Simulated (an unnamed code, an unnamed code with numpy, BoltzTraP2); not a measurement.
# KLiH2 (invented, alpha-NaFeO2 type): band edges, effective masses and transport, part 3 of 4

Wanted: the gap, valleys, effective masses and constant-relaxation-time transport of KLiH2 (invented, alpha-NaFeO2 type).

unnamed code; DFT LDA, scalar-relativistic, plane waves, PAW.

So far, gap on the ground-state mesh (eV): step 2 (a first look on a coarse mesh) 3.03; step 3 (rough relaxation) 2.79; step 4 (relaxing the structure) 2.83; step 5 (tight relaxation) 2.82. The relaxed cell has a = 3.315, c = 16.985 Å (conventional setting).

**8. Search between mesh points**

Contents of input.yaml:

```yaml
crystal:
  lattice:
    - [1.6572564134, 0.9568172709, 5.6617733107]
    - [-1.6572564134, 0.9568172709, 5.6617733107]
    - [0.0, -1.9136350383, 5.6617732268]
  atoms:
    - { symbol: Li, position: [1.0, 0.0, 0.0] }
    - { symbol: K, position: [0.5, 0.5, 0.5] }
    - { symbol: H, position: [0.2697027782, 0.2697027782, 0.2697027782] }
    - { symbol: H, position: [0.7302972218, 0.7302972218, 0.7302972218] }
kpoints:
  mp_grid: { grid: [9, 9, 9] }
hamiltonian:
  xc: lda
scf:
  occupations: { method: gaussian, width: 0.01 }
  n_extra_bands: 10
output:
  eigenvalues: true
  eigenstates:
    kpoints:
      - [0.16873813, -0.363847441, -0.363847441]
      - [0.174159766, -0.369269077, -0.363847441]
      - [0.171868312, -0.360717259, -0.370107808]
      - [0.187260353, -0.345325217, -0.345325218]
      - [0.174785178, -0.365467744, -0.368274189]
      - [0.170358432, -0.36989449, -0.359420694]
      - [0.185668995, -0.354583927, -0.350750251]
      - [0.159474615, -0.380778307, -0.376944631]
      - [0.184048693, -0.348536878, -0.355176999]
      - [0.157854313, -0.374731258, -0.381371379]
      - [0.163316493, -0.358425805, -0.363847441]
      - [0.165607947, -0.366977624, -0.357587075]
      - [0.150215906, -0.382369665, -0.382369665]
      - [0.162691081, -0.362227139, -0.359420694]
      - [0.167117827, -0.357800392, -0.368274189]
      - [0.151807264, -0.373110956, -0.376944631]
      - [0.178001644, -0.346916575, -0.350750251]
      - [0.153427566, -0.379158005, -0.372517884]
      - [0.179621946, -0.352963624, -0.346323504]
checkpoint:
  read: start.run
  write: ck
  compress: false
  write_wavefunctions: false
  write_every: 100000
```

The run is started by

```console
> dft run input.yaml --threads 2 --pin off --max-ram 5120MiB --backend cpu --events-out ev --progress --plain --runs-dir out
```

Numbers of over 12 decimals in the logs are rounded to 6 here.

The log of the run:

```text
[...]
Crystal: 4 atoms, lattice volume = 53.867 Å³
Basis set: ecut = 420 eV, 1051 PW (Γ), FFT grids on a1−a3, a2−a3, a3
Bands: 17, of which v1, the nominal top of the filled ones, is band 7 counted from 1 (6 counted from 0)
Symmetry: 12 space group operations
[...]
k-points: 85 of 729
[...]
--- Band table (eV; the first three rows and the last of 85) ---
  k-point 0: bands = [... 3 lower, -10.3408, -10.3408, -1.5043, 1.4779, 5.0695, 9.6686, 9.6686, 11.7314, ... 6 higher]
  k-point 1: bands = [... 3 lower, -10.4972, -10.3718, -1.3008, 1.5089, 5.4007, 8.9424, 9.9689, 11.4324, ... 6 higher]
  k-point 2: bands = [... 3 lower, -10.7437, -10.4491, -0.7576, 1.6167, 6.1666, 7.7940, 9.9769, 10.7721, ... 6 higher]
  k-point 84: bands = [... 3 lower, -10.4971, -10.3719, -0.5256, 0.2318, 6.7296, 8.9454, 9.9219, 10.0909, ... 6 higher]
[key lines of the parts left out:]
SCF converged after 3 iterations
Free energy (F): -1730.008113 eV
Fermi energy:    3.657260 eV
```

Run time: 0.71 s. Hardware: 2 threads of AMD EPYC 9R45, shared host; peak memory 0.41 GiB.

**9. Effective masses**

Central differences along 13 directions give the curvature at each extremum. Two step lengths are used, which the caption names.

input.yaml, the sections that differ from step 8:

```yaml
output:
  eigenvalues: true
  eigenstates:
    kpoints:
      - [0.0, 0.0, 0.0]
      - [0.002110084, -0.002110084, 0.0]
      - [0.001218258, 0.001218258, -0.002436516]
      - [0.007208794, 0.007208794, 0.007208794]
      - [0.002353493, -0.000630617, -0.001722877]
      - [0.000630617, -0.002353493, 0.001722877]
      - [0.006589442, 0.003605332, 0.005097387]
      - [-0.003605332, -0.006589442, -0.005097387]
      [... 204 more points cut here ...]
# crystal, kpoints, hamiltonian, scf, checkpoint: as in step 8
```

The log of the run:

```text
[...]
Crystal: 4 atoms, lattice volume = 53.867 Å³
Basis set: ecut = 420 eV, 1051 PW (Γ), FFT grids on a1−a3, a2−a3, a3
Bands: 17, of which v1, the nominal top of the filled ones, is band 7 counted from 1 (6 counted from 0)
Symmetry: 12 space group operations
[...]
k-points: 85 of 729
[...]
SCF iter   3: F=-1730.008113 eV  HF=-1730.008113 eV  |F-HF|=8.19e-12  |Δ(HF+E_count)|=  1.46e-11  Δρ=3.96e-7  dr2=1.71e-11  ethr=1.00e-12  ⟨swp⟩=1.0  Hψ=3230  notcnv=0
SCF 1 converged in 3 iterations: F = -1730.008113 eV  dr2 = 1.71e-11
[...]
SCF converged after 3 iterations
Free energy (F): -1730.008113 eV
[...]
Internal energy: -1730.008113 eV  (E = F + TS)
E sigma→0 (E₀):  -1730.008113 eV
Fermi energy:    3.657260 eV
[...]
--- Band table (eV; the first three rows and the last of 85) ---
  k-point 0: bands = [... 3 lower, -10.3408, -10.3408, -1.5043, 1.4779, 5.0695, 9.6686, 9.6686, 11.7314, ... 6 higher]
  k-point 1: bands = [... 3 lower, -10.4972, -10.3718, -1.3008, 1.5089, 5.4007, 8.9424, 9.9689, 11.4324, ... 6 higher]
  k-point 2: bands = [... 3 lower, -10.7437, -10.4491, -0.7576, 1.6167, 6.1666, 7.7940, 9.9769, 10.7721, ... 6 higher]
  k-point 84: bands = [... 3 lower, -10.4971, -10.3719, -0.5256, 0.2318, 6.7296, 8.9454, 9.9219, 10.0909, ... 6 higher]
```

It took 1.4 s on 2 threads; peak memory 0.4 GiB; 2.6 s of CPU time.

This step gave:

```
gap                             : 2.791 eV
least direct gap at the extrema : 3.001 eV
```

Principal masses from central differences at 0.008 and 0.03 1/Å; none where several bands meet, where no mass tensor could be fitted or where the gap at the point is too small for a parabola. Band extrema:

```csv
band,point,k1,k2,k3,valleys in the zone,degeneracy,E - E_VBM (eV),direct gap there (eV),m1 (m_e),m2 (m_e),m3 (m_e),DOS mass of one valley (m_e),conductivity mass (m_e),non-parabolicity (1/eV)
conduction,Γ,0,0,0,1,1,2.791,3.592,0.335,0.689,0.689,0.542,0.51,-
conduction,F,0,-0.5,-0.5,3,1,2.886,3.628,-,-,-,-,-,-
conduction,"(0.14,0.61,0.61)",0.1394,-0.3888,-0.3888,6,1,2.888,3.387,0.367,0.688,5.21,1.1,0.686,-
valence,L,0,0,-0.5,3,1,0,3.001,0.45,2.7,4.81,1.8,1.07,-
```

Cartesian directions of the cell. Directional masses, by row:

```csv
band,point,branch from the edge,offset from the edge (eV),m along 100 (m_e),m along 010 (m_e),m along 001 (m_e),m along 110 (m_e),m along 101 (m_e),m along 011 (m_e),m along 111 (m_e)
conduction,Γ,1,0,0.69,0.69,0.335,0.69,0.451,0.451,0.51
conduction,F,1,0,0.516,0.612,1.96,0.488,3.21,1.84,1.73
conduction,"(0.14,0.61,0.61)",1,0,0.451,0.586,2.26,0.416,1.48,1.43,0.941
valence,L,1,0,2.69,0.8,0.848,1.23,1.29,4.73,3.83
```

The refined gap is 2.791 eV, 33 meV under the value on the ground-state mesh, which misses an extremum.

**10. Boltzmann transport at constant relaxation time**

The bands are interpolated by star functions and summed on a fine mesh. With rigid bands and one relaxation time τ, the Seebeck coefficient is free of τ and the conductivities scale with it.

This step: DFT LDA, scalar-relativistic, plane waves, PAW (unnamed code with numpy post-processing).

This step gave:

- hole density-of-states mass at 300 K: 3.49 m_e, all valleys
- electron density-of-states mass at 300 K: 0.661 m_e, all valleys; rough where light
- gap used: 2.791 eV

Rigid bands, constant relaxation time; rows that the mesh does not resolve are left out; y agrees with x. Transport, by row, the first 40 of 48 rows:

```csv
T (K),"doping (cm^-3, + holes)",mu - E_VBM (eV),S x (uV/K),S z (uV/K),sigma/tau x (1/(Ω m s)),sigma/tau z (1/(Ω m s)),kappa_e/tau x (W/(m K s)),kappa_e/tau z (W/(m K s)),S² sigma/tau x (W/(m K² s)),S² sigma/tau z (W/(m K² s)),"R_H, B along z (cm³/C)",Lorenz number (1e-8 V²/K²),conductivity mass (m_e),minority/majority carriers,mean S with tau ~ 1/DOS (uV/K)
300,-1.00e21,2.993,-82.7,-58,5.11e19,2.08e19,3.32e14,1.39e14,3.50e11,6.98e10,-0.00582,2.17,0.687,8.50e-52,-53.9
300,-3.00e20,2.915,-153.5,-99.4,1.48e19,8.99e18,9.67e13,5.93e13,3.50e11,8.88e10,-0.0198,2.18,0.656,5.90e-50,-40.8
300,-1.00e20,2.867,-220.6,-137.7,4.72e18,4.19e18,3.68e13,2.88e13,2.30e11,7.94e10,-0.0605,2.5,0.62,1.10e-48,-36.8
300,-3.00e19,2.823,-284.9,-193.2,1.35e18,1.63e18,1.35e13,1.12e13,1.09e11,6.07e10,-0.205,2.95,0.587,2.00e-47,-100.6
300,-1.00e19,2.788,-353.8,-266.3,4.40e17,6.01e17,4.85e12,4.04e12,5.51e10,4.26e10,-0.617,3.09,0.571,2.40e-46,-180.8
300,-3.00e18,2.754,-445.5,-361.3,1.31e17,1.87e17,1.49e12,1.24e12,2.60e10,2.45e10,-2.06,3.13,0.565,3.00e-45,-278.3
300,-1.00e18,2.724,-536.4,-453.4,4.35e16,6.32e16,4.98e11,4.15e11,1.25e10,1.30e10,-6.19,3.13,0.563,2.80e-44,-370.9
300,-1.00e17,2.664,-733.1,-650.6,4.35e15,6.35e15,4.99e10,4.16e10,2.34e9,2.69e9,-61.9,3.13,0.562,2.80e-42,-568.4
300,1.00e17,0.1914,848.6,844.1,2.28e15,3.08e15,1.25e10,1.61e10,1.64e9,2.20e9,40,1.79,1.11,2.90e-42,802.9
300,1.00e18,0.1318,650.2,645.7,2.28e16,3.08e16,1.25e11,1.61e11,9.63e9,1.28e10,4,1.79,1.11,2.80e-44,604.5
300,3.00e18,0.1033,555.6,551.1,6.83e16,9.24e16,3.74e11,4.84e11,2.11e10,2.81e10,1.33,1.79,1.11,3.20e-45,510
300,1.00e19,0.0717,452.2,447.7,2.28e17,3.08e17,1.25e12,1.62e12,4.65e10,6.17e10,0.4,1.8,1.11,2.80e-46,406.7
300,3.00e19,0.0422,358.4,353.9,6.82e17,9.22e17,3.77e12,4.88e12,8.77e10,1.15e11,0.133,1.81,1.11,3.00e-47,313.4
300,1.00e20,0.0071,257.8,253.3,2.27e18,3.05e18,1.28e13,1.65e13,1.51e11,1.96e11,0.0396,1.85,1.11,2.30e-48,214.4
300,3.00e20,-0.0323,172,167.2,6.76e18,8.99e18,4.00e13,5.11e13,2.00e11,2.51e11,0.013,1.94,1.13,1.70e-49,131.7
300,1.00e21,-0.0991,95.1,89.2,2.19e19,2.81e19,1.43e14,1.78e14,1.98e11,2.24e11,0.00376,2.15,1.17,3.80e-51,59.9
600,-1.00e21,2.978,-136.4,-106,5.08e19,1.96e19,5.74e14,2.33e14,9.44e11,2.20e11,-0.00584,1.9,0.698,4.50e-26,-91.3
600,-3.00e20,2.878,-227.6,-173.2,1.50e19,7.50e18,1.70e14,8.70e13,7.78e11,2.25e11,-0.0196,1.9,0.675,1.00e-24,-108.6
600,-1.00e20,2.808,-314.6,-243.8,4.94e18,2.92e18,5.91e13,3.43e13,4.89e11,1.74e11,-0.0592,1.99,0.661,1.20e-23,-154.3
600,-3.00e19,2.74,-413.4,-333.7,1.47e18,9.57e17,1.84e13,1.13e13,2.51e11,1.07e11,-0.198,2.06,0.652,1.50e-22,-237.2
600,-1.00e19,2.682,-506.1,-423.4,4.87e17,3.29e17,6.25e12,3.90e12,1.25e11,5.90e10,-0.595,2.1,0.649,1.40e-21,-325.3
600,-3.00e18,2.619,-609.1,-525.3,1.46e17,9.98e16,1.89e12,1.19e12,5.42e10,2.75e10,-1.99,2.11,0.647,1.60e-20,-426.7
600,-1.00e18,2.562,-703.5,-619.4,4.86e16,3.34e16,6.30e11,3.96e11,2.41e10,1.28e10,-5.96,2.11,0.647,1.40e-19,-520.7
600,-1.00e17,2.443,-901.8,-817.6,4.86e15,3.34e15,6.31e10,3.97e10,3.96e9,2.23e9,-59.6,2.12,0.647,1.40e-17,-718.8
600,1.00e17,0.4371,940.5,930.2,2.18e15,2.79e15,2.39e10,2.74e10,1.93e9,2.41e9,37.6,1.75,1.18,1.40e-17,885.4
600,1.00e18,0.318,742.1,731.8,2.18e16,2.79e16,2.39e11,2.74e11,1.20e10,1.49e10,3.76,1.75,1.18,1.40e-19,687
600,3.00e18,0.2611,647.4,637.2,6.53e16,8.36e16,7.17e11,8.22e11,2.74e10,3.40e10,1.25,1.75,1.18,1.60e-20,592.4
600,1.00e19,0.1986,543.8,533.6,2.18e17,2.79e17,2.39e12,2.74e12,6.44e10,7.93e10,0.376,1.76,1.18,1.40e-21,488.8
600,3.00e19,0.141,449.5,439.2,6.53e17,8.35e17,7.18e12,8.23e12,1.32e11,1.61e11,0.125,1.76,1.18,1.50e-22,394.6
600,1.00e20,0.0761,347.1,336.7,2.17e18,2.77e18,2.40e13,2.75e13,2.62e11,3.14e11,0.0374,1.77,1.19,1.30e-23,292.4
600,3.00e20,0.0118,256.1,245.3,6.47e18,8.17e18,7.29e13,8.28e13,4.24e11,4.92e11,0.0123,1.8,1.2,1.30e-24,201.9
600,1.00e21,-0.0754,164.5,152.6,2.10e19,2.58e19,2.48e14,2.76e14,5.70e11,6.00e11,0.00358,1.89,1.25,7.10e-26,111.1
900,-1.00e21,2.953,-171.6,-143.1,5.00e19,1.84e19,7.80e14,3.01e14,1.47e12,3.76e11,-0.00585,1.75,0.714,2.60e-17,-123.2
900,-3.00e20,2.827,-269.7,-225.5,1.50e19,6.44e18,2.29e14,1.02e14,1.09e12,3.27e11,-0.0195,1.71,0.696,4.40e-16,-173.3
900,-1.00e20,2.731,-361.9,-309.4,4.98e18,2.32e18,7.68e13,3.66e13,6.52e11,2.22e11,-0.0588,1.72,0.689,4.60e-15,-241.5
900,-3.00e19,2.634,-464.5,-408.2,1.49e18,7.20e17,2.32e13,1.14e13,3.21e11,1.20e11,-0.196,1.73,0.685,5.30e-14,-334.2
900,-1.00e19,2.548,-558.8,-501.3,4.96e17,2.43e17,7.73e12,3.83e12,1.55e11,6.10e10,-0.589,1.74,0.684,4.90e-13,-425.5
900,-3.00e18,2.454,-662.4,-604.5,1.49e17,7.31e16,2.32e12,1.15e12,6.53e10,2.67e10,-1.96,1.74,0.684,5.40e-12,-528
900,-1.00e18,2.369,-757,-699,4.96e16,2.44e16,7.74e11,3.85e11,2.84e10,1.19e10,-5.89,1.74,0.684,4.90e-11,-622.4
900,-1.00e17,2.19,-955.4,-897.4,4.96e15,2.44e15,7.74e10,3.85e10,4.53e9,1.97e9,-58.9,1.74,0.684,4.90e-9,-820.6
```

Mean of the diagonal. Table of Seebeck coefficient by p-type doping:

| p-type doping (cm^-3) | 300 K (μV/K) | 600 K (μV/K) | 900 K (μV/K) |
| --- | --- | --- | --- |
| 1.0e17 | 847 | 937 | 988 |
| 1.0e18 | 649 | 739 | 790 |
| 3.0e18 | 554 | 644 | 695 |
| 1.0e19 | 451 | 540 | 592 |
| 3.0e19 | 357 | 446 | 497 |
| 1.0e20 | 256 | 344 | 394 |
| 3.0e20 | 170 | 252 | 301 |
| 1.0e21 | 93.2 | 160 | 203 |

The density of states has structure finer than the step of the table below, so its rows give means over 0.2 eV, whole bins alone (the curve runs from -1.5 to 4.28 eV). Peaks (eV: height): -0.54: 3.40, 4.16: 2.15.

Table of density of states by energy, zero at the valence-band maximum; means over each step:

| energy (eV) | density of states (states/eV/cell) |
| --- | --- |
| -1.4 | 1.31 |
| -1.2 | 1.20 |
| -1.0 | 1.03 |
| -0.8 | 1.41 |
| -0.6 | 3.06 |
| -0.4 | 2.30 |
| -0.2 | 1.29 |
| 0.0 | 0.249 |
| 0.2 | 0 |
| 0.4 | 0 |
| 0.6 | 0 |
| 0.8 | 0 |
| 1.0 | 0 |
| 1.2 | 0 |
| 1.4 | 0 |
| 1.6 | 0 |
| 1.8 | 0 |
| 2.0 | 0 |
| 2.2 | 0 |
| 2.4 | 0 |
| 2.6 | 0 |
| 2.8 | 0.0328 |
| 3.0 | 0.608 |
| 3.2 | 0.797 |
| 3.4 | 0.913 |
| 3.6 | 1.03 |
| 3.8 | 1.15 |
| 4.0 | 1.44 |

Settings: bands on 18×18×18 points, 3246 star functions (5 a point), sums on 120×120×120; no shift of the gap.

The thermal density-of-states mass of electrons, 0.66 mₑ, differs from 0.54 mₑ from the curvature and the valley count: higher valleys or non-parabolic bands add states within kT.

[end of part 3 of 4]

[Launcher and loader lines and one remark on files are left out of these logs.]

[Logs are printed without paths, hosts, clocks, repeated set-up lines and the standing remarks that a program may print on its own settings, such as how far it seeks lower states.]

[Hosts, paths, dates, database ids (printed as entryN), source tags and the programs' standing remarks are cut or masked in the printed files.]
